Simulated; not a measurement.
## k-point convergence of GW for MoSeS (2H monolayer (Janus))

Aim: the G0W0 gap of MoSeS (2H monolayer (Janus)) on a series of meshes, at fixed bands and cutoff.

Calculated with an electronic-structure code; G0W0 on PBE, plane waves, PAW.

### Step 1. The starting structure

The cell holds 3 atoms: 1 Mo, 1 S and 1 Se. Cell: a = 3.252 Å, b = 3.252 Å, c = 29.700 Å, α = 90.0°, β = 90.0°, γ = 120.0°. Vacuum lies along c.

Structure file:

```cif
data_structure
_symmetry_space_group_name_H-M 'P 1'
_symmetry_Int_Tables_number 1
_cell_length_a 3.2516
_cell_length_b 3.2516
_cell_length_c 29.7000
_cell_angle_alpha 90.000
_cell_angle_beta 90.000
_cell_angle_gamma 120.000
_cell_volume 271.95
loop_
_atom_site_label
_atom_site_type_symbol
_atom_site_fract_x
_atom_site_fract_y
_atom_site_fract_z
_atom_site_occupancy
Mo1 Mo 0.33333 0.66667 0.50296 1
S2 S 0.66667 0.33333 0.55439 1
Se3 Se 0.66667 0.33333 0.44561 1
```

The structure was relaxed with PBE. The runs that relaxed it are not among those shown. The default PAW set here is soft_2. Its files were made with PBE. The Coulomb interaction is cut off across the vacuum.

### Step 2. The 3×3×1 mesh

G0W0 replaces the xc potential by the self-energy, built once from these orbitals. Only a window of levels is corrected, while the sums run over the empty bands that the input names.

input.yaml

```yaml
crystal:
  lattice:
    - [3.2516375211, 0.0, 0.0]
    - [-1.6258187606, 2.8160006972, 0.0]
    - [0.0, 0.0, 29.7]
  atoms:
    - { symbol: Mo, position: [0.3333333333, 0.6666666667, 0.5029600237] }
    - { symbol: S, position: [0.6666666667, 0.3333333333, 0.5543890732] }
    - { symbol: Se, position: [0.6666666667, 0.3333333333, 0.4456109268] }
  periodic: [true, true, false]
kpoints:
  mp_grid: { grid: [3, 3, 1] }
hamiltonian:
  xc: pbe
scf:
  occupations: { method: fixed }
gw:
  n_empty_bands: 331
  ecut_chi: 66.0
  qp_bands: [v2, c2]
  qp_kpoints: band_edges
  screening: { model: contour_deformation }
```

Command:

```console
$ dft run input.yaml --threads 3 --pin off --max-ram 92160MiB --backend cuda --events-out ev --progress --plain --runs-dir out --devices 1 --max-vram 13GiB
```

Numbers of over 12 decimals in the logs are rounded to 6 here.

Log:

```text
GPUs: using 1 of 1 available (devices: 1).
Engine: dft, x86_64-unknown-linux-gnu
Pseudopotentials: kind: paw
Pseudopotential: Mo, paw, valence charge 14, recommended cutoff 420 eV (normal), Mo.paw
Pseudopotential: S, paw, valence charge 6, recommended cutoff 420 eV (normal), S.paw
Pseudopotential: Se, paw, valence charge 16, recommended cutoff 420 eV (normal), Se.paw
Functional definition: PBE
  parameter kappa = 0.804
  parameter beta = 0.066725
  exchange = pbe_x(kappa = kappa, mu = beta*pi^2/3)
  correlation = pbe_c(beta = beta)
device memory: the entry about to start is reckoned to put 2.3 GiB on a device that reports 40.8 GiB free (of which the cap on the GPU budget leaves the run 13.0 GiB)
GPU FFT provider: cuFFT
GPU libraries: cuBLAS 13.8.2, cuFFT 12.4.0, cuSOLVER 12.3.4
Crystal: 3 atoms, lattice volume = 271.951 Å³
Basis set: ecut = 420 eV, 5427 PW (Γ)
Bands: 22, of which v1, the nominal top of the filled ones, is band 18 counted from 1 (17 counted from 0)
Symmetry: 6 space group operations
Space group: P3m1 (ITA 156), of the structure as read, at distance tolerance 6.5e-5 Å
k-points: 3 of 9 (time reversal used)
Non-local potential: Mo, projectors of the file, l = 0: 3, l = 1: 2, l = 2: 2, l = 3: 1
Non-local potential: S, projectors of the file, l = 0: 2, l = 1: 2, l = 2: 2
Non-local potential: Se, projectors of the file, l = 0: 2, l = 1: 2, l = 2: 3, l = 3: 1
PAW form: soft (Blöchl's): semilocal exchange-correlation on the pseudo side does not see the compensation charge
PAW one-centre angular grid: Mo, 590 points (default); XC on 64 Gauss nodes
PAW one-centre angular grid: S, 110 points (default); XC on 64 Gauss nodes
PAW one-centre angular grid: Se, 590 points (default); XC on 64 Gauss nodes
Initial density: superposition of atomic densities (neutral atoms: chi_scale 0, normalization atom), corrected by the library's trained network
Initial wavefunctions: pseudopotential atomic-orbital guess
GPU buffer pool allocated for 115200 grid points (all kernels)
GPU transforms: local potential and band sums: pruned to the plane-wave sphere, on 24×24×200
Functional: x = pbe(κ = 0.804, μ = 0.219515), c = pbe(β = 0.066725)
SCF iter   1: F=—  HF=-11329.551528 eV  |F-HF|=—  |Δ(HF+E_count)|=         —  Δρ=4.26e-3  dr2=1.42e-1  ethr=1.77e-3  ⟨swp⟩=7.7  Hψ=372  notcnv=0  defer=6
preconditioner: auto → Resta (q_TF=auto, 1.948 Å⁻¹)  ε∞=2.5  [insulator: Δε(μ)=1.514 eV  Ē_g=7.861 eV  n_scr=18 (ndim 8)  ℏωp=9.6 eV  f_vac=0.763  ε∞_Penn≈2.5  vacuum switching on, ρ_ref=4.5e-3 e/Å³]
SCF iter   2: F=—  HF=-11329.566943 eV  |F-HF|=—  |Δ(HF+E_count)|=   1.54e-2  Δρ=3.88e-3  dr2=2.48e-1  ethr=3.95e-4  ⟨swp⟩=4.7  Hψ=145  notcnv=0  defer=6
SCF iter   3: F=—  HF=-11329.542147 eV  |F-HF|=—  |Δ(HF+E_count)|=   2.48e-2  Δρ=1.61e-3  dr2=3.88e-3  ethr=3.95e-4  ⟨swp⟩=3.0  Hψ=89  notcnv=0  defer=6
SCF iter   4: F=—  HF=-11329.544961 eV  |F-HF|=—  |Δ(HF+E_count)|=   2.81e-3  Δρ=1.07e-3  dr2=7.35e-3  ethr=1.08e-5  ⟨swp⟩=3.7  Hψ=140  notcnv=0  defer=6
SCF iter   5: F=—  HF=-11329.544517 eV  |F-HF|=—  |Δ(HF+E_count)|=   4.44e-4  Δρ=2.27e-4  dr2=2.50e-4  ethr=1.08e-5  ⟨swp⟩=2.7  Hψ=97  notcnv=0  defer=6
SCF iter   6: F=—  HF=-11329.544551 eV  |F-HF|=—  |Δ(HF+E_count)|=   3.40e-5  Δρ=7.61e-5  dr2=3.59e-5  ethr=6.93e-7  ⟨swp⟩=3.0  Hψ=130  notcnv=0  defer=6
SCF iter   7: F=—  HF=-11329.544550 eV  |F-HF|=—  |Δ(HF+E_count)|=   1.03e-6  Δρ=2.51e-5  dr2=5.19e-6  ethr=9.98e-8  ⟨swp⟩=2.3  Hψ=105  notcnv=0  defer=5
SCF iter   8: F=—  HF=-11329.544550 eV  |F-HF|=—  |Δ(HF+E_count)|=   4.85e-8  Δρ=6.47e-6  dr2=1.91e-7  ethr=1.44e-8  ⟨swp⟩=3.0  Hψ=110  notcnv=0  defer=5
SCF iter   9: F=-11329.544550 eV  HF=-11329.544550 eV  |F-HF|=4.41e-9  |Δ(HF+E_count)|=   1.47e-8  Δρ=1.45e-6  dr2=1.01e-8  ethr=2.78e-10  ⟨swp⟩=10.7  Hψ=361  notcnv=0
SCF 1 converged in 9 iterations: F = -11329.544550 eV  dr2 = 1.01e-8
[...]
device memory: the entry about to start is reckoned to put 3.2 GiB on a device that reports 39.3 GiB free (of which the cap on the GPU budget leaves the run 13.0 GiB)
NSCF: frozen V_eff on 3 k-points
[...]
device memory: the entry about to start is reckoned to put 5.8 GiB on a device that reports 39.4 GiB free (of which the cap on the GPU budget leaves the run 13.0 GiB)
NSCF: frozen V_eff on 3 k-points
G₀W₀ screening: q 1/3
[... further progress lines ...]
device memory: the entry about to start is reckoned to put 0.7 GiB on a device that reports 28.6 GiB free (of which the cap on the GPU budget leaves the run 13.0 GiB)
NSCF: frozen V_eff on 1 k-points
SCF converged after 9 iterations
Free energy (F): -11329.544550 eV
Harris-Foulkes:  -11329.544550 eV  (|F-HF|=4.41e-9)
Internal energy: -11329.544550 eV  (E = F + TS)
E sigma→0 (E₀):  -11329.544550 eV
Fermi energy:    -5.579652 eV
--- Per-component energies (eV) ---
  E_band       = -1097.197697
  E_kinetic    = 666.464570
  E_local      = -79535.644311  (includes V_loc(G=0)·N_el)
  E_nonlocal   = -424.248521
  E_hartree    = 39270.578769
  E_xc         = -385.040084
  E_vxc        = -414.958243  (∫ρ·V_xc dr)
  E_paw        = -5712.869093  (= ΣΔE_a)
  E_vpaw       = 70.019750  (= ΣTr[D̂ρ^β])
  E_aug_tail   = -0.000559  (compensation charges beyond the density's cutoff)
  E_ewald      = 34791.214679
  E_smearing   = -0.000000  (= −TS)
  E_closure    = -0.000000  (closes the sum)
  Σ components = -11329.544550   (vs F -11329.544550, Δ=0.00e0)
--- Band table (eV) ---
  k-point 0: bands = [... 14 lower, -7.5634, -6.8317, -6.8317, -5.6351, -2.8412, -2.8412, -2.5322, -2.5322]
  k-point 1: bands = [... 14 lower, -8.3110, -7.3417, -6.7552, -6.4931, -3.5392, -3.4635, -2.3765, -1.6601]
  k-point 2: bands = [... 14 lower, -9.0899, -8.5600, -7.7464, -5.5797, -4.0489, -2.7960, -2.2716, -1.0260]
--- G₀W₀: contour deformation, 7 samples at zero and on the imaginary axis and 1 off it, 9 q-points, 331 empty bands' worth ---
  eigenvalues of the whole cell's RPA ε∞ on this k-mesh (on a slab, of 1 + 4πα/V) = 1.1737, 4.8954, 4.8954; static W/v taken at q = 0 is 0.407471
  bands read: the sum over 349 bands ends inside a degenerate multiplet in 1 slot, whose members it reads at an even weight; the widest, k=0: bands 349 to 350 (counted from 1) at 1/2 each
  gw.qp_kpoints: band_edges: 3 of 3 stored k-points solved, in 1 pass; an edge of the gap read off the rows below is read off those points alone
    ik  band        ε_KS         Σx   Σc(E_QP)       V_xc       Z   E_QP_lin       E_QP  E_QP is
     0    17     -6.8317   -20.2598     1.7060   -18.6892  0.6863    -6.6972    -6.6963  root
     0    18     -5.6351   -18.4133     1.0019   -17.5067  0.6877    -5.5401    -5.5397  root
     0    19     -2.8412   -13.6688    -4.1329   -18.4376  0.6869    -2.1796    -2.2052  root
     0    20     -2.8412   -13.6688    -4.1329   -18.4376  0.6869    -2.1796    -2.2052  root
     1    17     -6.7552   -19.2502     2.0678   -17.1709  0.6866    -6.7667    -6.7667  root
     1    18     -6.4931   -18.6276     1.4792   -17.1811  0.6800    -6.4604    -6.4603  root
     1    19     -3.5392   -14.0109    -4.1007   -18.6851  0.6841    -2.9453    -2.9657  root
     1    20     -3.4635   -15.2258    -4.1317   -20.0369  0.6795    -2.7543    -2.7841  root
     2    17     -7.7464   -19.5379     2.6861   -16.7887  0.6662    -7.8096    -7.8094  root
     2    18     -5.5797   -19.5100     1.0070   -18.6603  0.6847    -5.4234    -5.4224  root
     2    19     -4.0489   -15.3596    -4.2856   -20.3517  0.6774    -3.3105    -3.3425  root
     2    20     -2.7960   -13.0397    -4.3160   -17.9337  0.6910    -2.1973    -2.2181  root
```

The job ended after 18 s (1 × NVIDIA H100 80GB HBM3 (shared by 6 runs) with 3 threads of AMD EPYC 7R13 (Zen 3), shared host; peak memory 1.2 GiB).

This step gave:

```yaml
bands_summed: 349
plane_waves_in_the_screening_matrix: 327
q_points_in_the_mesh: 9
g0w0_gap_on_the_mesh: 2.080 eV
k_of_the_valence_top: 0.3333, 0.3333, 0
k_of_the_conduction_bottom: 0.3333, 0.3333, 0
starting_gap_on_the_mesh: 1.531 eV
z_at_the_valence_top: 0.6847
z_at_the_conduction_bottom: 0.6774
least_direct_g0w0_gap_on_the_computed_points: 2.080 eV
```

The gap on the mesh goes from 1.53 eV to 2.08 eV, a correction of +0.55 eV. Between the two edge states, bare exchange in place of the xc potential would open the gap by 5.84 eV, and correlation takes back 5.29 eV.

### Step 3. The 6×6×1 mesh

Only the mesh changes. It samples the long-range screening, which converges on its own terms.

input.yaml, as its differences from that of step 2:

```diff
@@ -11,3 +11,3 @@
 kpoints:
-  mp_grid: { grid: [3, 3, 1] }
+  mp_grid: { grid: [6, 6, 1] }
 hamiltonian:
```

Log:

```text
GPUs: using 1 of 1 available (devices: 1).
[...]
GPU FFT provider: cuFFT
GPU libraries: cuBLAS 13.8.2, cuFFT 12.4.0, cuSOLVER 12.3.4
Crystal: 3 atoms, lattice volume = 271.951 Å³
Basis set: ecut = 420 eV, 5427 PW (Γ)
Bands: 22, of which v1, the nominal top of the filled ones, is band 18 counted from 1 (17 counted from 0)
[... 1 set-up line as in the run before ...]
[...]
k-points: 7 of 36 (time reversal used)
[...]
GPU buffer pool allocated for 115200 grid points (all kernels)
[...]
SCF iter   1: F=—  HF=-11329.494871 eV  |F-HF|=—  |Δ(HF+E_count)|=         —  Δρ=2.94e-3  dr2=1.43e-1  ethr=1.77e-3  ⟨swp⟩=7.0  Hψ=810  notcnv=0  defer=13
[...]
SCF iter   9: F=-11329.493235 eV  HF=-11329.493235 eV  |F-HF|=7.53e-8  |Δ(HF+E_count)|=   1.39e-7  Δρ=3.22e-6  dr2=5.50e-8  ethr=2.78e-10  ⟨swp⟩=11.1  Hψ=862  notcnv=0
SCF 1 converged in 9 iterations: F = -11329.493235 eV  dr2 = 5.50e-8
[...]
0    17     -6.8453   -20.0847     1.3725   -18.7481  0.7116    -6.8094    -6.8093  root
     0    18     -5.6421   -18.4710     0.9255   -17.5386  0.7102    -5.6490    -5.6490  root
     0    19     -2.8445   -13.7900    -3.9063   -18.4322  0.7093    -2.0856    -2.1086  root
     0    20     -2.8445   -13.7900    -3.9063   -18.4322  0.7093    -2.0856    -2.1086  root
     1    17     -6.7722   -17.8530     1.9493   -15.6104  0.7201    -7.0685    -7.0656  root
     1    18     -5.8845   -18.9870     1.1422   -17.8479  0.7069    -5.8814    -5.8814  root
     1    19     -3.5226   -13.2703    -3.6590   -17.5787  0.7185    -2.8571    -2.8731  root
     1    20     -3.0863   -13.6807    -4.0391   -18.4685  0.7146    -2.3144    -2.3376  root
[...]
6    17     -7.7322   -19.6406     2.6325   -16.8200  0.6807    -7.9217    -7.9203  root
     6    18     -5.6560   -19.0988     0.4956   -18.7028  0.7111    -5.5566    -5.5564  root
     6    19     -4.0929   -16.0004    -3.5896   -20.3757  0.7064    -3.2855    -3.3073  root
     6    20     -2.8046   -12.9855    -4.2194   -17.9358  0.7129    -2.0503    -2.0737  root
[key lines of the parts left out:]
SCF converged after 9 iterations
Free energy (F): -11329.493235 eV
Fermi energy:    -5.642072 eV
```

It took 23 s on 1 × NVIDIA H100 80GB HBM3 (shared by 6 runs) with 3 threads; peak memory 1.5 GiB; 19 s of CPU time.

Numbers from this step:

```yaml
bands_summed: 349
plane_waves_in_the_screening_matrix: 327
q_points_in_the_mesh: 36
g0w0_gap_on_the_mesh: 2.249 eV
k_of_the_valence_top: 0.3333, 0.3333, 0
k_of_the_conduction_bottom: 0.3333, 0.3333, 0
starting_gap_on_the_mesh: 1.549 eV
z_at_the_valence_top: 0.7111
z_at_the_conduction_bottom: 0.7064
least_direct_g0w0_gap_on_the_computed_points: 2.249 eV
```

Against the run with 3×3×1 mesh, 331 empty bands, screening to 66 eV, the gap moves by +0.17 eV.

### Step 4. The 9×9×1 mesh

input.yaml, as its differences from that of step 3:

```diff
@@ -11,3 +11,3 @@
 kpoints:
-  mp_grid: { grid: [6, 6, 1] }
+  mp_grid: { grid: [9, 9, 1] }
 hamiltonian:
```

Log:

```text
GPUs: using 1 of 1 available (devices: 1).
[...]
GPU FFT provider: cuFFT
GPU libraries: cuBLAS 13.8.2, cuFFT 12.4.0, cuSOLVER 12.3.4
Crystal: 3 atoms, lattice volume = 271.951 Å³
Basis set: ecut = 420 eV, 5427 PW (Γ)
Bands: 22, of which v1, the nominal top of the filled ones, is band 18 counted from 1 (17 counted from 0)
[... 1 set-up line as in the run before ...]
[...]
k-points: 12 of 81 (time reversal used)
[...]
1    20     -3.0255   -13.5809    -3.9009   -18.2028  0.7112    -2.2841    -2.3046  root
[...]
11    17     -7.7331   -19.6508     2.6283   -16.8199  0.6835    -7.9376    -7.9358  root
    11    18     -5.6578   -19.0195     0.4152   -18.7028  0.7146    -5.5594    -5.5592  root
    11    19     -4.0933   -16.0829    -3.5010   -20.3758  0.7101    -3.2822    -3.3013  root
    11    20     -2.8054   -12.9823    -4.2032   -17.9359  0.7157    -2.0323    -2.0551  root
[key lines of the parts left out:]
SCF converged after 10 iterations
Free energy (F): -11329.494290 eV
Fermi energy:    -5.642358 eV
```

It took 71 s on 1 × NVIDIA H100 80GB HBM3 (shared by 6 runs) with 3 threads; peak memory 1.8 GiB; 2 min of CPU time.

Numbers from this step:

| Item | Value |
| --- | --- |
| bands summed | 349 |
| plane waves in the screening matrix | 327 |
| G0W0 gap on the mesh | 2.258 eV |
| k of the valence top | 0.3333, 0.3333, 0 |
| k of the conduction bottom | 0.3333, 0.3333, 0 |
| starting gap on the mesh | 1.549 eV |
| least direct G0W0 gap on the computed points | 2.258 eV |

Against the run with 6×6×1 mesh, 331 empty bands, screening to 66 eV, the gap moves by +0.009 eV.

### Step 5. The 12×12×1 mesh

input.yaml, as its differences from that of step 4:

```diff
@@ -11,3 +11,3 @@
 kpoints:
-  mp_grid: { grid: [9, 9, 1] }
+  mp_grid: { grid: [12, 12, 1] }
 hamiltonian:
```

Log:

```text
GPUs: using 1 of 1 available (devices: 1).
[...]
GPU FFT provider: cuFFT
GPU libraries: cuBLAS 13.8.2, cuFFT 12.4.0, cuSOLVER 12.3.4
Crystal: 3 atoms, lattice volume = 271.951 Å³
Basis set: ecut = 420 eV, 5427 PW (Γ)
Bands: 22, of which v1, the nominal top of the filled ones, is band 18 counted from 1 (17 counted from 0)
[... 1 set-up line as in the run before ...]
[...]
k-points: 19 of 144 (time reversal used)
[...]
1    20     -2.8939   -13.5090    -3.8061   -17.9843  0.7060    -2.2044    -2.2246  root
[...]
18    17     -7.7331   -19.6531     2.6282   -16.8199  0.6830    -7.9401    -7.9381  root
    18    18     -5.6578   -18.9999     0.3967   -18.7028  0.7153    -5.5584    -5.5582  root
    18    19     -4.0932   -16.1038    -3.4806   -20.3759  0.7109    -3.2833    -3.3017  root
    18    20     -2.8053   -12.9814    -4.2004   -17.9359  0.7162    -2.0289    -2.0512  root
[key lines of the parts left out:]
SCF converged after 10 iterations
Free energy (F): -11329.494335 eV
Fermi energy:    -5.642265 eV
```

Run time: 2.2 min. Hardware: 1 × NVIDIA H100 80GB HBM3 (shared by 6 runs) with 3 threads; peak memory 2.2 GiB.

Numbers from this step:

- bands summed: 349
- plane waves in the screening matrix: 327
- G0W0 gap on the mesh: 2.257 eV
- k of the valence top: 0.3333, 0.3333, 0
- k of the conduction bottom: 0.3333, 0.3333, 0
- starting gap on the mesh: 1.549 eV
- least direct G0W0 gap on the computed points: 2.257 eV

Against the run with 9×9×1 mesh, 331 empty bands, screening to 66 eV, the gap moves by −0.001 eV.

### Step 6. The meshes together

Times are wall times on 1 × NVIDIA H100 80GB HBM3 (shared by 6 runs) with 3 threads of AMD EPYC 7R13 (Zen 3), shared host, good to a factor of about two.

```
   mesh  points  irreducible  start (eV)  G0W0 (eV)  shift (eV)  mean of 1 + 4πα/V (set by the cell height)     time
  3×3×1       9            3       1.531      2.080      +0.549                                        3.65     18 s
  6×6×1      36            7       1.549      2.249      +0.700                                        3.24     23 s
  9×9×1      81           12       1.549      2.258      +0.709                                        3.17     71 s
12×12×1     144           19       1.549      2.257      +0.707                                        3.16  2.2 min
```

### Step 7. Outcome

- 3×3×1: 2.080 eV (shift +0.549)
- 6×6×1: 2.249 eV (shift +0.700)
- 9×9×1: 2.258 eV (shift +0.709)
- 12×12×1: 2.257 eV (shift +0.707)
- settings: PBE start, 331 empty bands, 66 eV

**Reading.** The shift is +0.55 eV on 3×3×1 and +0.71 eV on 12×12×1; the last step moves it by −0.001 eV. The mean of 1 + 4πα/V (set by the cell height) ranges from 3.16 to 3.65 and ends at 3.16; the coarsest mesh overstates it. On 12×12×1 the states that bound the G0W0 gap lie 1.565 eV apart in the start, so part of the shift is a change of edge. From 9 to 144 points the time grows 7.1-fold. Bands and cutoff are modest here, so the values stand off the basis limit. The many-body steps are scalar-relativistic: spin-orbit coupling is not in them.

[Paths, hosts, dates, memory and timing lines, banners, echoed tables and standing remarks are left out of the program output.]

[Logs are printed without paths, hosts, clocks, repeated set-up lines and the standing remarks that a program may print on its own settings, such as how far it seeks lower states.]

[Runs of the session that timed out or met a known fault of the program may be left out.]

[Cells called generated may have been cut or substituted from an entry of the Crystallography Open Database or the Materials Project.]

[Hosts, paths, dates, database ids (printed as entryN), source tags and the programs' standing remarks are cut or masked in the printed files.]
